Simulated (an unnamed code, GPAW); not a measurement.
# Optical response of Ca3GeS (model structure)

Aim: the dielectric function of Ca3GeS (model structure), and the optical constants that follow from it. The structure is a model built here, which may or may not match a known phase. It was built so: All O replaced by S and Sn replaced by Ge in the Pm-3m structure of Ca3SnO. The cell is first relaxed with the unnamed code.

Method: DFT, PBE, plane-wave PAW (GPAW data sets), scalar-relativistic, RPA, optical limit, in GPAW 26.7.0.

**1. The structure**

Symmetry: Pm-3m, No. 221, cubic system. The conventional cell has a = 4.953 Å, b = 4.953 Å, c = 4.953 Å, α = 90.00°, β = 90.00°, γ = 90.00°. Ge has 12 Ca at 3.50 Å nearest. Ca has 2 S at 2.48 Å nearest. Nearest to S lie 6 Ca at 2.48 Å. All O replaced by S and Sn replaced by Ge in the Pm-3m structure of Ca3SnO. Farther neighbours and most contacts between anions are not listed.

**2. Relaxation**

The structure was built or cut out here, so it is relaxed before any spectrum is computed.

This step: DFT, PBE, plane-wave PAW, default files, scalar-relativistic, relaxation (unnamed code).

Contents of input.yaml:

```yaml
crystal:
  lattice:
    - [4.95270668, 0.0, 0.0]
    - [0.0, 4.95270668, 0.0]
    - [0.0, 0.0, 4.95270668]
  atoms:
    - { symbol: Ge, position: [0.0, 0.0, 0.0] }
    - { symbol: Ca, position: [0.5, 0.5, 0.0] }
    - { symbol: Ca, position: [0.5, 0.0, 0.5] }
    - { symbol: Ca, position: [0.0, 0.5, 0.5] }
    - { symbol: S, position: [0.5, 0.5, 0.5] }
kpoints:
  mp_grid: { grid: [5, 5, 5] }
scf:
  occupations: { method: fermi_dirac, width: 0.05 }
hamiltonian:
  xc: pbe
output:
  forces: true
  stress: true
relax:
  f_tol: 0.02
  max_steps: 50
  cell: {}
```

Started as:

```console
dft run input.yaml --threads 1 --pin off --max-ram 4096MiB --backend cpu --events-out ev --progress --plain --runs-dir out
```

Numbers of over 12 decimals in the logs are rounded to 6 here.

What it wrote:

```text
Engine: dft, aarch64-unknown-linux-gnu
Pseudopotentials: kind: paw
Pseudopotential: Ge, paw, valence charge 14, recommended cutoff 420 eV (normal), Ge.paw
Pseudopotential: Ca, paw, valence charge 10, recommended cutoff 420 eV (normal), Ca.paw
Pseudopotential: S, paw, valence charge 6, recommended cutoff 420 eV (normal), S.paw
Functional definition: PBE
  parameter kappa = 0.804
  parameter beta = 0.066725
  exchange = pbe_x(kappa = kappa, mu = beta*pi^2/3)
  correlation = pbe_c(beta = beta)
Crystal: 5 atoms, lattice volume = 121.486 Å³
Basis set: ecut = 420 eV, 2373 PW (Γ), exchange–correlation on 72×72×72 points (8 copies of the dense FFT grid, shifted against one another)
Bands: 30, of which v1, the nominal top of the filled ones, is band 25 counted from 1 (24 counted from 0)
Symmetry: 48 space group operations
Space group: Pm-3m (ITA 221), of the structure as read, at distance tolerance 5.0e-5 Å
k-points: 10 of 125
Non-local potential: Ge, projectors of the file, l = 0: 2, l = 1: 2, l = 2: 3, l = 3: 1
Non-local potential: Ca, projectors of the file, l = 0: 3, l = 1: 2, l = 2: 2
Non-local potential: S, projectors of the file, l = 0: 2, l = 1: 2, l = 2: 2
PAW form: soft (Blöchl's): semilocal exchange-correlation on the pseudo side does not see the compensation charge
PAW one-centre angular grid: Ge, 590 points (default); XC on 64 Gauss nodes
PAW one-centre angular grid: Ca, 110 points (default); XC on 64 Gauss nodes
PAW one-centre angular grid: S, 110 points (default); XC on 64 Gauss nodes
Initial density: superposition of atomic densities (neutral atoms: chi_scale 0, normalization atom), corrected by the library's trained network
Initial wavefunctions: pseudopotential atomic-orbital guess
Functional: x = pbe(κ = 0.804, μ = 0.219515), c = pbe(β = 0.066725)
SCF iter   1: F=—  HF=-10651.718656 eV  |F-HF|=—  |Δ(HF+E_count)|=         —  Δρ=1.89e-3  dr2=9.27e-3  ethr=1.77e-3  ⟨swp⟩=10.2  Hψ=3406  notcnv=0  defer=2
automatic band count: the SCF goes on with 35 bands, as 30 were too few: the levels above may hold too much charge
preconditioner: auto → Kerker (q_TF=auto, 2.353 Å⁻¹)  [metal: Δε(μ)=0.092 eV  Ē_g=6.296 eV  σ=0.050 eV  W_gap=0.40  n_scr=26 (ndim 8)  ℏωp=12.6 eV  f_vac=0.000  D(μ)=0.59/eV (n_scr^D=0)]
SCF iter   2: F=—  HF=-10651.716222 eV  |F-HF|=—  |Δ(HF+E_count)|=   2.43e-3  Δρ=1.24e-3  dr2=4.56e-3  ethr=1.85e-5  ⟨swp⟩=2.0  Hψ=503  notcnv=0  defer=4
SCF iter   3: F=—  HF=-10651.715166 eV  |F-HF|=—  |Δ(HF+E_count)|=   1.06e-3  Δρ=5.96e-4  dr2=4.57e-4  ethr=9.12e-6  ⟨swp⟩=2.0  Hψ=430  notcnv=0  defer=5
SCF iter   4: F=—  HF=-10651.715054 eV  |F-HF|=—  |Δ(HF+E_count)|=   1.12e-4  Δρ=2.14e-4  dr2=9.85e-5  ethr=9.14e-7  ⟨swp⟩=2.0  Hψ=535  notcnv=0  defer=5
SCF iter   5: F=—  HF=-10651.715027 eV  |F-HF|=—  |Δ(HF+E_count)|=   2.67e-5  Δρ=9.65e-5  dr2=2.83e-5  ethr=1.97e-7  ⟨swp⟩=2.0  Hψ=547  notcnv=0  defer=5
SCF iter   6: F=—  HF=-10651.715014 eV  |F-HF|=—  |Δ(HF+E_count)|=   1.26e-5  Δρ=2.52e-5  dr2=1.09e-6  ethr=5.66e-8  ⟨swp⟩=2.0  Hψ=549  notcnv=0  defer=5
SCF iter   7: F=-10651.715015 eV  HF=-10651.715015 eV  |F-HF|=1.49e-8  |Δ(HF+E_count)|=   3.80e-7  Δρ=6.49e-6  dr2=7.62e-8  ethr=2.00e-10  ⟨swp⟩=3.0  Hψ=1178  notcnv=0
SCF 1 converged in 7 iterations: F = -10651.715015 eV  dr2 = 7.62e-8
  greatest PAW one-centre occupation: 0.998 electrons in one spin orbital (limit 2), on the Ge atom at site 0 (counted from 0), in its partial waves of l = 2
relax step   1: F+E_penalty+E_count = -10651.71501453 eV  Δ(F+E_penalty+E_count) = +0.000e0 eV  max|allowed force component| = 1.298e-28 eV/Å  Δτ_max = 0.0000 Å  P = +10.018 GPa  Ω = 121.486 Å³  (7 SCF iters, dr2 threshold 1.00e-7 eV, accepted)
Crystal: 5 atoms, lattice volume = 140.098 Å³
Basis set: ecut = 420 eV, 2777 PW (Γ), exchange–correlation on 72×72×72 points (8 copies of the dense FFT grid, shifted against one another)
Bands: 35, of which v1, the nominal top of the filled ones, is band 25 counted from 1 (24 counted from 0)
Initial density: handed on by an earlier stage of this run
Initial wavefunctions: those handed on with the density
iter 1 solved again at ethr=6.11e-4 eV; its pass at ethr=3.10e-3 eV (dr2=3.06e-1 eV) is discarded
SCF iter   1: F=—  HF=-10652.400418 eV  |F-HF|=—  |Δ(HF+E_count)|=         —  Δρ=7.28e-3  dr2=3.05e-1  ethr=6.11e-4  ⟨swp⟩=1.3  Hψ=1946  notcnv=0
preconditioner: auto → Resta (q_TF=auto, 2.298 Å⁻¹)  ε∞=4.8  [insulator: Δε(μ)=0.332 eV  Ē_g=6.004 eV  σ=0.050 eV  W_gap=0.93  n_scr=26 (ndim 8)  ℏωp=11.7 eV  f_vac=0.000  D(μ)=0.08/eV (n_scr^D=0)  ε∞_Penn≈4.8]
SCF iter   2: F=—  HF=-10652.328544 eV  |F-HF|=—  |Δ(HF+E_count)|=   7.19e-2  Δρ=2.70e-3  dr2=2.89e-2  ethr=6.10e-4  ⟨swp⟩=2.5  Hψ=488  notcnv=0
SCF iter   3: F=—  HF=-10652.323487 eV  |F-HF|=—  |Δ(HF+E_count)|=   5.06e-3  Δρ=1.38e-3  dr2=3.46e-3  ethr=5.78e-5  ⟨swp⟩=2.2  Hψ=723  notcnv=0  defer=10
SCF iter   4: F=—  HF=-10652.323547 eV  |F-HF|=—  |Δ(HF+E_count)|=   6.00e-5  Δρ=7.41e-4  dr2=1.27e-3  ethr=6.93e-6  ⟨swp⟩=2.0  Hψ=504  notcnv=0  defer=10
SCF iter   5: F=—  HF=-10652.323671 eV  |F-HF|=—  |Δ(HF+E_count)|=   1.24e-4  Δρ=1.75e-4  dr2=6.87e-5  ethr=2.54e-6  ⟨swp⟩=2.0  Hψ=398  notcnv=0  defer=10
SCF iter   6: F=—  HF=-10652.323499 eV  |F-HF|=—  |Δ(HF+E_count)|=   1.72e-4  Δρ=3.63e-5  dr2=1.63e-6  ethr=1.37e-7  ⟨swp⟩=2.9  Hψ=546  notcnv=0  defer=10
SCF iter   7: F=-10652.323499 eV  HF=-10652.323499 eV  |F-HF|=4.67e-8  |Δ(HF+E_count)|=   1.23e-7  Δρ=8.06e-6  dr2=9.36e-8  ethr=1.00e-9  ⟨swp⟩=4.0  Hψ=1122  notcnv=0
SCF 2 converged in 7 iterations: F = -10652.323499 eV  dr2 = 9.36e-8
relax step   2: F+E_penalty+E_count = -10652.32349885 eV  Δ(F+E_penalty+E_count) = -6.085e-1 eV  max|allowed force component| = 1.592e-29 eV/Å  Δτ_max = 0.0000 Å  P = +1.446 GPa  Ω = 140.098 Å³  energy of the carried Pulay correction = -1.100e-3 eV  (7 SCF iters, dr2 threshold 5.00e-7 eV, accepted)
Crystal: 5 atoms, lattice volume = 143.809 Å³
Basis set: ecut = 420 eV, 2801 PW (Γ), exchange–correlation on 72×72×72 points (8 copies of the dense FFT grid, shifted against one another)
iter 1 solved again at ethr=1.75e-5 eV; its pass at ethr=3.10e-3 eV (dr2=8.74e-3 eV) is discarded
SCF iter   1: F=—  HF=-10652.345853 eV  |F-HF|=—  |Δ(HF+E_count)|=         —  Δρ=1.23e-3  dr2=8.68e-3  ethr=1.75e-5  ⟨swp⟩=2.1  Hψ=1822  notcnv=0
preconditioner: auto → Kerker (q_TF=auto, 2.288 Å⁻¹)  [metal: Δε(μ)=0.087 eV  Ē_g=5.867 eV  σ=0.050 eV  W_gap=0.41  n_scr=26 (ndim 8)  ℏωp=11.6 eV  f_vac=0.000  D(μ)=0.47/eV (n_scr^D=0)]
SCF iter   2: F=—  HF=-10652.344321 eV  |F-HF|=—  |Δ(HF+E_count)|=   1.53e-3  Δρ=6.44e-4  dr2=2.30e-3  ethr=1.74e-5  ⟨swp⟩=2.0  Hψ=376  notcnv=0
SCF iter   3: F=—  HF=-10652.343889 eV  |F-HF|=—  |Δ(HF+E_count)|=   4.32e-4  Δρ=2.60e-4  dr2=1.74e-4  ethr=4.60e-6  ⟨swp⟩=2.4  Hψ=465  notcnv=0
SCF iter   4: F=—  HF=-10652.343641 eV  |F-HF|=—  |Δ(HF+E_count)|=   2.48e-4  Δρ=1.45e-4  dr2=6.66e-5  ethr=3.48e-7  ⟨swp⟩=2.0  Hψ=571  notcnv=0
SCF iter   5: F=—  HF=-10652.343629 eV  |F-HF|=—  |Δ(HF+E_count)|=   1.24e-5  Δρ=5.10e-5  dr2=9.34e-6  ethr=1.33e-7  ⟨swp⟩=2.0  Hψ=570  notcnv=0
SCF iter   6: F=-10652.343627 eV  HF=-10652.343627 eV  |F-HF|=3.60e-8  |Δ(HF+E_count)|=   1.41e-6  Δρ=1.17e-5  dr2=4.01e-7  ethr=1.00e-9  ⟨swp⟩=3.0  Hψ=1315  notcnv=0
SCF 3 converged in 6 iterations: F = -10652.343627 eV  dr2 = 4.01e-7
relax step   3: F+E_penalty+E_count = -10652.34362744 eV  Δ(F+E_penalty+E_count) = -2.013e-2 eV  max|allowed force component| = 1.096e-29 eV/Å  Δτ_max = 0.0000 Å  P = +0.339 GPa  Ω = 143.809 Å³  energy of the carried Pulay correction = -1.301e-3 eV  (6 SCF iters, dr2 threshold 5.00e-7 eV, accepted)
[...]
relax step   4: F+E_penalty+E_count = -10652.34487774 eV  Δ(F+E_penalty+E_count) = -1.250e-3 eV  max|allowed force component| = 1.038e-29 eV/Å  Δτ_max = 0.0000 Å  P = +0.022 GPa  Ω = 144.985 Å³  energy of the carried Pulay correction = -1.364e-3 eV  (6 SCF iters, dr2 threshold 2.87e-7 eV, accepted)
[...]
relax step   5: F+E_penalty+E_count = -10652.34773561 eV  Δ(F+E_penalty+E_count) = -2.858e-3 eV  max|allowed force component| = 1.009e-29 eV/Å  Δτ_max = 0.0000 Å  P = +0.058 GPa  Ω = 144.985 Å³  stress off target by 5.81e-2 GPa  SCF on the basis re-selected at this cell (its energy is not comparable with the rows above)  (9 SCF iters)
[...]
relax step   6: F+E_penalty+E_count = -10652.34776394 eV  Δ(F+E_penalty+E_count) = -2.832e-5 eV  max|allowed force component| = 4.944e-30 eV/Å  Δτ_max = 0.0000 Å  P = +0.002 GPa  Ω = 145.202 Å³  energy of the carried Pulay correction = -1.249e-5 eV  (6 SCF iters, dr2 threshold 8.45e-9 eV, accepted)
iter 1 solved again at ethr=1.66e-6 eV; its pass at ethr=3.10e-3 eV (dr2=8.28e-4 eV) is discarded
SCF iter   1: F=—  HF=-10652.348005 eV  |F-HF|=—  |Δ(HF+E_count)|=         —  Δρ=5.30e-6  dr2=1.21e-8  ethr=1.66e-6  ⟨swp⟩=2.6  Hψ=2696  notcnv=0
eigensolver tolerance schedule: the retry pair's looser diagonalisation over-reported the residual by 68384.13 of it (diagonalisation noise at an unbounded share of the residual, at the tolerance the schedule requests for it); recorded, not acted on — ethr = c·dr2/N_el stays at c = 1.0e-1
preconditioner: auto → Kerker (q_TF=auto, 2.284 Å⁻¹)  [metal: Δε(μ)=0.021 eV  Ē_g=5.823 eV  σ=0.050 eV  W_gap=0.10  n_scr=26 (ndim 8)  ℏωp=11.5 eV  f_vac=0.000  D(μ)=0.57/eV (n_scr^D=0)]
SCF iter   2: F=—  HF=-10652.347770 eV  |F-HF|=—  |Δ(HF+E_count)|=   2.36e-4  Δρ=2.93e-6  dr2=4.75e-9  ethr=2.42e-11  ⟨swp⟩=4.1  Hψ=890  notcnv=0
SCF iter   3: F=—  HF=-10652.347770 eV  |F-HF|=—  |Δ(HF+E_count)|=  2.73e-10  Δρ=1.89e-6  dr2=1.96e-9  ethr=9.49e-12  ⟨swp⟩=2.0  Hψ=510  notcnv=0
SCF iter   4: F=—  HF=-10652.347770 eV  |F-HF|=—  |Δ(HF+E_count)|=   2.10e-9  Δρ=1.07e-6  dr2=7.54e-10  ethr=3.93e-12  ⟨swp⟩=2.0  Hψ=464  notcnv=0
SCF iter   5: F=-10652.347770 eV  HF=-10652.347770 eV  |F-HF|=1.09e-11  |Δ(HF+E_count)|=   1.10e-9  Δρ=1.57e-7  dr2=2.11e-11  ethr=1.00e-12  ⟨swp⟩=3.6  Hψ=1472  notcnv=0
SCF 7 converged in 5 iterations: F = -10652.347770 eV  dr2 = 2.11e-11
relax step   7: F+E_penalty+E_count = -10652.34776962 eV  Δ(F+E_penalty+E_count) = -5.687e-6 eV  max|allowed force component| = 1.442e-29 eV/Å  Δτ_max = 0.0000 Å  P = +0.002 GPa  Ω = 145.202 Å³  stress off target by 2.02e-3 GPa  SCF on the basis re-selected at this cell (its energy is not comparable with the rows above)  (5 SCF iters)
basis re-selected at this cell: Δ(F+E_penalty+E_count) = -5.687e-6 eV, ΔP = -0.000 GPa vs the last step (what re-selecting the basis moved, of the pressure what is left beyond the Pulay correction that the steps carried, after the strain that the cell walked since its last selection, with what the two solves' SCF thresholds leave and, on support functions, any second-order correction that the steps lacked; it is no m [...]
SCF converged after 5 iterations
Free energy (F): -10652.347770 eV
Harris-Foulkes:  -10652.347770 eV  (|F-HF|=1.09e-11)
Internal energy: -10652.343113 eV  (E = F + TS)
E sigma→0 (E₀):  -10652.345442 eV
Entropy (-TS):   -0.004656 eV (-0.931 meV/atom)
Fermi energy:    7.045303 eV
--- Per-component energies (eV) ---
  E_band       = -635.167379
  E_kinetic    = 1052.903507
  E_local      = -5078.668497  (includes V_loc(G=0)·N_el)
  E_nonlocal   = 635.682643
  E_hartree    = 1965.030426
  E_xc         = -584.587260
  E_vxc        = -665.815494  (∫ρ·V_xc dr)
  E_paw        = -5194.130355  (= ΣΔE_a)
  E_vpaw       = -509.330767  (= ΣTr[D̂ρ^β])
  E_aug_tail   = 0.000269  (compensation charges beyond the density's cutoff)
  E_ewald      = -3448.573846
  E_smearing   = -0.004656  (= −TS)
  E_closure    = -0.000000  (closes the sum)
  Σ components = -10652.347770   (vs F -10652.347770, Δ=0.00e0)
--- Forces (eV/Å), atoms counted from 1 ---
  atom   1  Ge     0.00000000    -0.00000000    -0.00000000
  atom   2  Ca     0.00000000    -0.00000000     0.00000000
  atom   3  Ca    -0.00000000    -0.00000000     0.00000000
  atom   4  Ca     0.00000000     0.00000000     0.00000000
  atom   5  S     -0.00000000    -0.00000000     0.00000000
  max |Σ_I F_I| component: 9.60e-30 eV/Å
--- Stress (GPa, compression-positive) ---
        0.002018       0.000000      -0.000000
        0.000000       0.002018      -0.000000
       -0.000000      -0.000000       0.002018
  P = ⅓ Tr σ = 0.0020 GPa (0.020 kbar)
--- Relaxed structure (5 steps of the walk, 5 accepted, 2 SCFs on fresh bases) ---
  F+E_penalty+E_count = -10652.34776962 eV   max|allowed force component| = 1.442e-29 eV/Å   (the final SCF, on the basis selected at the relaxed cell)
  cell:  # Å, volume = 145.2021 Å³
    - [5.256028, 0, 0]
    - [0, 5.256028, 0]
    - [0, 0, 5.256028]
  atoms:
    - { symbol: Ge, position: [0, 0, 0] }
    - { symbol: Ca, position: [0.5, 0.5, 0] }
    - { symbol: Ca, position: [0.5, 0, 0.5] }
    - { symbol: Ca, position: [0, 0.5, 0.5] }
    - { symbol: S, position: [0.5, 0.5, 0.5] }
```

Elapsed: 19 s, on 1 thread of Arm Neoverse V1, shared host; peak memory 0.39 GiB.

Relaxation path:

```
step  energy less that of the first step (eV)  largest force component (eV/Å)  pressure (GPa)  volume (Å³)
   1                                   0.0000                          0.0000           10.02       121.49
   2                                  -0.6085                          0.0000            1.45       140.10
   3                                  -0.6286                          0.0000            0.34       143.81
   4                                  -0.6299                          0.0000            0.02       144.98
  5*                                  -0.6327                          0.0000            0.06       144.98
   6                                  -0.6327                          0.0000            0.00       145.20
  7*                                  -0.6328                          0.0000            0.00       145.20
```

Relaxation steps marked * repeat the geometry before them on a plane-wave basis chosen anew for their cell, so energy and pressure can jump there.

Forces are held to the 48 operations that the run works with; a distortion that breaks them can't arise in this run.

```
conventional cell, symmetrised  before  after   change
                         a (Å)   4.953  5.256   +6.1 %
                         b (Å)   4.953  5.256   +6.1 %
                         c (Å)   4.953  5.256   +6.1 %
              volume (Å³/atom)   24.30  29.04  +19.5 %
```

Final coordinates:

```cif
data_structure
_symmetry_space_group_name_H-M 'P 1'
_symmetry_Int_Tables_number 1
_cell_length_a 5.2560
_cell_length_b 5.2560
_cell_length_c 5.2560
_cell_angle_alpha 90.000
_cell_angle_beta 90.000
_cell_angle_gamma 90.000
_cell_volume 145.20
loop_
_atom_site_label
_atom_site_type_symbol
_atom_site_fract_x
_atom_site_fract_y
_atom_site_fract_z
_atom_site_occupancy
Ge1 Ge 0.00000 0.00000 0.00000 1
Ca2 Ca 0.50000 0.50000 0.00000 1
Ca3 Ca 0.50000 0.00000 0.50000 1
Ca4 Ca 0.00000 0.50000 0.50000 1
S5 S 0.50000 0.50000 0.50000 1
```

The relaxation ends with a pressure of 0.00 GPa.

[end of part 1 of 3]

[Machine, clock and banner lines and Python warnings are left out of the logs.]

[Logs are printed without paths, hosts, clocks, repeated set-up lines and the standing remarks that a program may print on its own settings, such as how far it seeks lower states.]

[Hosts, paths, dates, database ids (printed as entryN), source tags and the programs' standing remarks are cut or masked in the printed files.]
